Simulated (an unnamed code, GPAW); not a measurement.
# Geometry or basis: what sets the conductance of propane-1,3-diamine between two Au chains, part 2 of 4

Wanted: T(E) of propane-1,3-diamine between two Au chains at a relaxed geometry in two programs, beside the unrelaxed structure.

GPAW 26.7.0 and the unnamed code; unnamed-code plane waves; relaxation of the junction with the lead ends held; PAW set soft_1 (the session's first sound run).

So far. Step 2 (Relaxing the atoms): The relaxation lowered the energy of the cell by 1.72 eV.

**3. Plane waves, PBE**

A plane-wave run comes first: its basis does not favour the atoms, so it serves as the reference for the orbital bases.

This step: unnamed-code plane waves; Landauer transmission by layers, zero bias; PAW set soft_1 (unnamed code).

The input, input.yaml:

```yaml
crystal:
  lattice:
    - [9.9493827941, 0.0, 0.0]
    - [0.0, 9.0, 0.0]
    - [0.0, 0.0, 36.9935562245]
  atoms:
    - { symbol: Au, position: [0.5, 0.5, 0.0351412552] }
    - { symbol: Au, position: [0.5, 0.5, 0.1054237656] }
    - { symbol: Au, position: [0.5, 0.5, 0.175706276] }
    - { symbol: Au, position: [0.5, 0.5, 0.2459887864] }
    - { symbol: Au, position: [0.6119466196, 0.5021902201, 0.3105080283] }
    - { symbol: Au, position: [0.5282804262, 0.4998549659, 0.375576228] }
    - { symbol: H, position: [0.3810993272, 0.4122875385, 0.4312877279] }
    - { symbol: H, position: [0.3891415853, 0.5939803448, 0.4319936921] }
    - { symbol: "N", position: [0.446932673, 0.4997971336, 0.431687585] }
    - { symbol: H, position: [0.5915292225, 0.391450915, 0.4633906423] }
    - { symbol: H, position: [0.601001148, 0.5872201484, 0.4639860629] }
    - { symbol: C, position: [0.5307877342, 0.4931399089, 0.4649618687] }
    - { symbol: H, position: [0.3749284786, 0.4035268139, 0.4995298555] }
    - { symbol: H, position: [0.3869754267, 0.5994356056, 0.5004798688] }
    - { symbol: C, position: [0.4472513865, 0.4964947465, 0.500030948] }
    - { symbol: C, position: [0.5300068817, 0.4873939585, 0.5351666518] }
    - { symbol: H, position: [0.6027810897, 0.5789217495, 0.5367652997] }
    - { symbol: H, position: [0.5878745169, 0.3835567707, 0.5362568308] }
    - { symbol: "N", position: [0.4456687752, 0.4937381021, 0.5683645833] }
    - { symbol: H, position: [0.3909265748, 0.5901353509, 0.5686074861] }
    - { symbol: H, position: [0.3770847774, 0.4088963863, 0.568079197] }
    - { symbol: Au, position: [0.5257083047, 0.4822802237, 0.6244651915] }
    - { symbol: Au, position: [0.6076204801, 0.4643561377, 0.6896207905] }
    - { symbol: Au, position: [0.5, 0.5, 0.7540112136] }
    - { symbol: Au, position: [0.5, 0.5, 0.824293724] }
    - { symbol: Au, position: [0.5, 0.5, 0.8945762344] }
    - { symbol: Au, position: [0.5, 0.5, 0.9648587448] }
kpoints:
  mp_grid: { grid: [1, 1, 2] }
hamiltonian:
  xc: pbe
  pseudopotentials: { kind: paw, paw: { folder: soft_1 } }
scf:
  occupations: { method: fermi_dirac, width: 0.1 }
output:
  transmission:
    leads: [[0, 1]]
    e_range: [-2, 2]
    de: 0.025
    kmesh: [1, 1]
    reduced_basis: true
  write_potential: true
  write_density: true
  volumetric_format: npy
```

Run with:

```console
> dft run input.yaml --threads 4 --pin off --max-ram 8192MiB --backend cpu --events-out ev --progress --plain --runs-dir out
```

Numbers of over 12 decimals in the logs are rounded to 6 here.

What it wrote:

```text
[...]
Crystal: 27 atoms, lattice volume = 3312.567 Å³
Basis set: ecut = 420 eV, 64757 PW (Γ)
Bands: 157, of which v1, the nominal top of the filled ones, is band 130 counted from 1 (129 counted from 0)
Symmetry: 1 space group operations
[...]
k-points: 2
[...]
SCF iter   1: F=—  HF=-159489.139999 eV  |F-HF|=—  |Δ(HF+E_count)|=         —  Δρ=2.76e-2  dr2=2.76e1  ethr=3.10e-3  ⟨swp⟩=8.0  Hψ=1370  notcnv=0  defer=10
[...]
SCF iter  13: F=-159480.663167 eV  HF=-159480.663167 eV  |F-HF|=1.86e-9  |Δ(HF+E_count)|=   3.73e-8  Δρ=4.84e-7  dr2=1.94e-8  ethr=3.85e-11  ⟨swp⟩=21.5  Hψ=1693  notcnv=0
SCF 1 converged in 13 iterations: F = -159480.663167 eV  dr2 = 1.94e-8
[...]
transmission: 47 of 282 steps passed
transmission: 94 of 282 steps passed
[...]
transmission: 282 of 282 steps passed
WARN: The output density's exchange-correlation potential varies sharply where the density is thin. Do not read a vacuum level from v_tot or v_xc, or from such a field of the output density. On a cell that repeats whose density bears no net charge and no dipole along the vacuum's axis use v_es (v_loc + v_h of the components); under efield.dipole_correction with no amplitude use v_es + v_field, which holds any externa [...]
SCF converged after 13 iterations
Free energy (F): -159480.663167 eV
[...]
Internal energy: -159480.302646 eV  (E = F + TS)
E sigma→0 (E₀):  -159480.482907 eV
Entropy (-TS):   -0.360521 eV (-13.353 meV/atom)
Fermi energy:    -3.598362 eV
[...]
--- Band table (eV) ---
  k-point 0: bands = [... 126 lower, -4.0028, -3.8689, -3.8215, -3.8047, -3.5307, -2.7582, -1.9804, -1.3124, ... 23 higher]
  k-point 1: bands = [... 126 lower, -4.0122, -3.8705, -3.8223, -3.8046, -3.5151, -2.7835, -1.9260, -1.4861, ... 23 higher]
--- Transmission ---
  basis      : 795 plane waves across, 47 finite elements along
  points     : 1, standing for a mesh of 1 x 1
  filling    : by the input's occupations and mesh, since the crystals that have channels conduct as metals do. If one of these is a semiconductor, that mesh has misplaced its level
  energies   : 161 from -2.000000 to 2.000000 eV about the Fermi level, 0.025000 eV apart; the leads are filled to 0.000000 eV, and channels, transmission and decay are at 0.000000 eV
  crystal 0  : Au1, at the sites [0, 1], period 2.6000 Å, over 20.80 Å; its Hamiltonian steps by up to 32.4 meV: too much for a lead, lay more layers or, if its atoms are ordered, name the step of that order
    offset         : up to 0.0000 Å between an atom of the period and one for which it stands
    filled         : 103.1 meV over the level at which it is neutral
    channels       : 1.000000e0 a spin
    conductance    : 8.8523e13 S/m² at 300 K; may be off by some 0.0 % by where its bands' edges are placed, 73.4 % from the distance to neutral
  junction   : crystal 0 to crystal 0, 0.70 to 35.09 Å
    transmission   : 1.768374e-3 a spin
    error estimate : 8.291984e-8 a spin from the reduction of the transverse basis, at the most 1.260818e-4 at -1.450000 eV
    conductance    : 1.5414e11 S/m² at 300 K (1.5433e11 on every other energy)
    error estimate : 0.1 % from the energy spacing and 0.0 % from band edges of the leads and from resonances (wavevectors taken as independent; lower de), 0.0 % from the reduction of the transverse basis, 6.8 % from the steps of its leads' Hamiltonians or their offsets (lay more layers), 19.6 % from the distance to neutral
    resistance     : 6.4764e0 Ω µm² beyond half of each lead's own
```

Run time: 1.9 min. Hardware: 4 threads of Intel Xeon Platinum 8375C at 2.90GHz (Ice Lake), shared host; peak memory 5 GiB.

In the SCF lines HF is the Harris–Foulkes energy and dr2 the Hartree energy of the density residual, in eV; the loop may stop once dr2 is under the threshold and the program's other checks hold. Hψ counts applications of the Hamiltonian.

Numbers from this step:

```
free energy                                             : -159480.6632 eV
lead level                                              : 0 eV from the Fermi level
transmission at the Fermi level (one spin)              : 0.001768
open channels of the lead at the Fermi level (one spin) : 1
step of the potential along the lead                    : 32.4 meV
offset of the lead                                      : 0 Å
filling of the lead less its bulk value, in size        : 103.1 meV
conductance                                             : 0.001781 G₀
```

One spin. The transmission, zone mean by energy, zero at the Fermi level:

| energy (eV) | transmission, zone mean |
| --- | --- |
| -2.000 | 0.0256 |
| -1.800 | 0.0358 |
| -1.775 | 0.0387 |
| -1.600 | 0.0115 |
| -1.450 | 0.102 |
| -1.400 | 0.0322 |
| -1.200 | 0.00715 |
| -1.125 | 0.115 |
| -1.000 | 0.00739 |
| -0.800 | 0.00336 |
| -0.600 | 0.00248 |
| -0.400 | 0.00219 |
| -0.200 | 0.00298 |
| 0.000 | 0.00177 |
| 0.200 | 0.00157 |
| 0.400 | 0.00158 |
| 0.600 | 0.00175 |
| 0.800 | 0.00211 |
| 1.000 | 0.00276 |
| 1.200 | 0.00397 |
| 1.400 | 0.00639 |
| 1.600 | 0.0120 |
| 1.800 | 0.0284 |
| 2.000 | 0.0968 |

One spin. Open channels, zone mean against energy, zero at the Fermi level:

energy (eV), open channels, zone mean and a bar from the least value:
```
   -2.000       3.00 ############
   -1.900       3.00 ############
   -1.800       3.00 ############
   -1.700       3.00 ############
   -1.600       3.00 ############
   -1.500       3.00 ############
   -1.400       5.00 ########################
   -1.300       5.00 ########################
   -1.200       5.00 ########################
   -1.100       6.00 ##############################
   -1.000       6.00 ##############################
   -0.900       4.00 ##################
   -0.800       4.00 ##################
   -0.700       4.00 ##################
   -0.600       4.00 ##################
   -0.500       4.00 ##################
   -0.400       4.00 ##################
   -0.300       4.00 ##################
   -0.200       3.00 ############
   -0.100       1.00 
    0.000       1.00 
    0.100       1.00 
    0.200       1.00 
    0.300       1.00 
    0.400       1.00 
    0.500       1.00 
    0.600       1.00 
    0.700       1.00 
    0.800       1.00 
    0.900       1.00 
    1.000       1.00 
    1.100       1.00 
    1.200       1.00 
    1.300       1.00 
    1.400       1.00 
    1.500       1.00 
    1.600       1.00 
    1.700       1.00 
    1.800       1.00 
    1.900       1.00 
    2.000       1.00
```

Crystal 0, spin -, k parallel (0, 0); distinct values, listed up to 1.5 1/Å. Im kz of the slowest decaying states against energy, zero at the Fermi level:

| energy (eV) | decay 1 (Å⁻¹) | decay 2 (Å⁻¹) | decay 3 (Å⁻¹) | decay 4 (Å⁻¹) |
| --- | --- | --- | --- | --- |
| -2.000 | 0.620 | 0.706 | 0.706 | 1.43 |
| -1.800 | 0.549 | 0.577 | 0.578 | 1.42 |
| -1.600 | 0.381 | 0.381 | 0.465 | 1.40 |
| -1.400 | 0.358 | 1.38 | 1.40 | 1.40 |
| -1.200 | 0.195 | 1.36 | 1.38 | 1.38 |
| -1.000 | 1.34 | 1.36 | 1.36 | 1.46 |
| -0.800 | 0.352 | 0.352 | 1.32 | 1.34 |
| -0.600 | 0.533 | 0.533 | 1.31 | 1.32 |
| -0.400 | 0.645 | 0.645 | 1.29 | 1.30 |
| -0.200 | 0.109 | 0.727 | 1.27 | 1.28 |
| 0.000 | 0.122 | 0.124 | 0.254 | 0.791 |
| 0.200 | 0.197 | 0.198 | 0.343 | 0.844 |
| 0.400 | 0.244 | 0.245 | 0.410 | 0.888 |
| 0.600 | 0.279 | 0.280 | 0.465 | 0.926 |
| 0.800 | 0.306 | 0.306 | 0.511 | 0.959 |
| 1.000 | 0.326 | 0.327 | 0.551 | 0.988 |
| 1.200 | 0.342 | 0.343 | 0.585 | 1.01 |
| 1.400 | 0.354 | 0.354 | 0.614 | 1.04 |
| 1.600 | 0.362 | 0.363 | 0.640 | 1.06 |
| 1.800 | 0.367 | 0.367 | 0.663 | 1.05 |
| 2.000 | 0.368 | 0.369 | 0.684 | 1.02 |

Crystal 0, spin -, k parallel (0, 0). Re kz of states that move upwards against energy, zero at the Fermi level:

| energy (eV) | channel 1 (Å⁻¹) | channel 2 (Å⁻¹) | channel 3 (Å⁻¹) | channel 4 (Å⁻¹) | channel 5 (Å⁻¹) | channel 6 (Å⁻¹) |
| --- | --- | --- | --- | --- | --- | --- |
| -2.000 | -0.693 | -0.692 | 0.643 | - | - | - |
| -1.800 | -0.629 | -0.628 | 0.671 | - | - | - |
| -1.600 | -0.569 | -0.568 | 0.700 | - | - | - |
| -1.400 | -0.511 | -0.510 | 0.283 | 0.283 | 0.731 | - |
| -1.200 | -0.454 | -0.453 | 0.611 | 0.612 | 0.766 | - |
| -1.000 | -0.397 | -0.396 | 0.231 | 0.805 | 0.930 | 0.930 |
| -0.800 | -0.339 | -0.338 | 0.381 | 0.854 | - | - |
| -0.600 | -0.276 | -0.276 | 0.484 | 0.917 | - | - |
| -0.400 | -0.206 | -0.205 | 0.563 | 1.01 | - | - |
| -0.200 | -0.110 | -0.108 | 0.626 | - | - | - |
| 0.000 | 0.675 | - | - | - | - | - |
| 0.200 | 0.716 | - | - | - | - | - |
| 0.400 | 0.750 | - | - | - | - | - |
| 0.600 | 0.779 | - | - | - | - | - |
| 0.800 | 0.805 | - | - | - | - | - |
| 1.000 | 0.829 | - | - | - | - | - |
| 1.200 | 0.852 | - | - | - | - | - |
| 1.400 | 0.873 | - | - | - | - | - |
| 1.600 | 0.893 | - | - | - | - | - |
| 1.800 | 0.913 | - | - | - | - | - |
| 2.000 | 0.932 | - | - | - | - | - |

The electrostatic potential energy of an electron (with the applied field's), less the Fermi level, planar mean oscillates, so the rows of the table below give means over windows of 2.37 Å about each position, cut where the curve ends. Its first 14 maxima inside the range that stand out by 2 % of the span (Å: eV): 2.7: 6.04, 5.2: 5.97, 7.7: 5.85, 10.2: 5.32, 12.6: 4.87, 14.9: 3.73, 16.6: 2.53, 17.9: 2.49, 19.1: 2.49, 20.4: 2.53, 22.0: 3.73, 24.4: 4.87, 26.8: 5.31, 29.3: 5.85. Its first 14 minima: 1.3: 4.62, 3.8: 4.59, 6.5: 4.52, 9.2: 4.23, 11.5: 3.81, 14.1: 2.97, 16.0: 2.02, 17.2: 1.66, 18.5: 1.62, 19.8: 1.66, 21.0: 2.02, 22.9: 2.97, 25.5: 3.81, 27.8: 4.22.

The electrostatic potential energy of an electron (with the applied field's), less the Fermi level, planar mean by z; means over each step:

| z (Å) | electrostatic potential energy of an electron (with the applied field's), less the Fermi level, planar mean (eV) |
| --- | --- |
| 1.19 | 5.28 |
| 3.56 | 5.26 |
| 5.93 | 5.24 |
| 8.29 | 5.09 |
| 10.67 | 4.58 |
| 13.04 | 4.01 |
| 15.41 | 2.95 |
| 17.77 | 2.05 |
| 20.14 | 2.19 |
| 22.52 | 3.32 |
| 24.89 | 4.30 |
| 27.25 | 4.74 |
| 29.62 | 5.21 |
| 32.00 | 5.34 |
| 34.37 | 5.40 |
| 36.74 | 5.19 |

The valence density, planar mean oscillates, so the rows of the table below give means over windows of 2.44 Å about each position, cut where the curve ends. Its first 14 maxima inside the range that stand out by 2 % of the span (Å: e/Å³): 1.3: 0.192, 3.8: 0.191, 6.5: 0.193, 9.0: 0.190, 11.5: 0.192, 13.9: 0.193, 16.0: 0.0768, 17.2: 0.0635, 18.5: 0.0631, 19.8: 0.0635, 21.0: 0.0768, 23.1: 0.193, 25.5: 0.192, 28.0: 0.190. Its first 14 minima: 2.7: 0.0140, 5.2: 0.0136, 7.8: 0.0142, 10.4: 0.0178, 12.7: 0.0191, 15.1: 0.0182, 16.6: 0.0450, 17.9: 0.0405, 19.1: 0.0403, 20.4: 0.0452, 21.9: 0.0182, 24.3: 0.0190, 26.6: 0.0180, 29.2: 0.0142.

The valence density, planar mean by z; means over each step:

| z (Å) | valence density, planar mean (e/Å³) |
| --- | --- |
| 1.22 | 0.0860 |
| 3.66 | 0.0859 |
| 6.10 | 0.0853 |
| 8.54 | 0.0846 |
| 10.98 | 0.0880 |
| 13.42 | 0.0885 |
| 15.86 | 0.0468 |
| 18.30 | 0.0502 |
| 20.74 | 0.0522 |
| 23.18 | 0.0877 |
| 25.62 | 0.0877 |
| 28.06 | 0.0865 |
| 30.50 | 0.0862 |
| 32.94 | 0.0859 |
| 35.38 | 0.0856 |

The largest of the program's own error estimates on the conductance is 20 %. T at the Fermi level is 0.00177; the potential still steps by 32.4 meV from one lead period to the next, more than the program accepts for a lead, so the cell is too short for a firm reference, and the program's own error estimates apply.

(Continued in part 3 of 4.)

[Logs are printed without paths, hosts, clocks, repeated set-up lines and the standing remarks that a program may print on its own settings, such as how far it seeks lower states.]

[Hosts, paths, dates, database ids (printed as entryN), source tags and the programs' standing remarks are cut or masked in the printed files.]
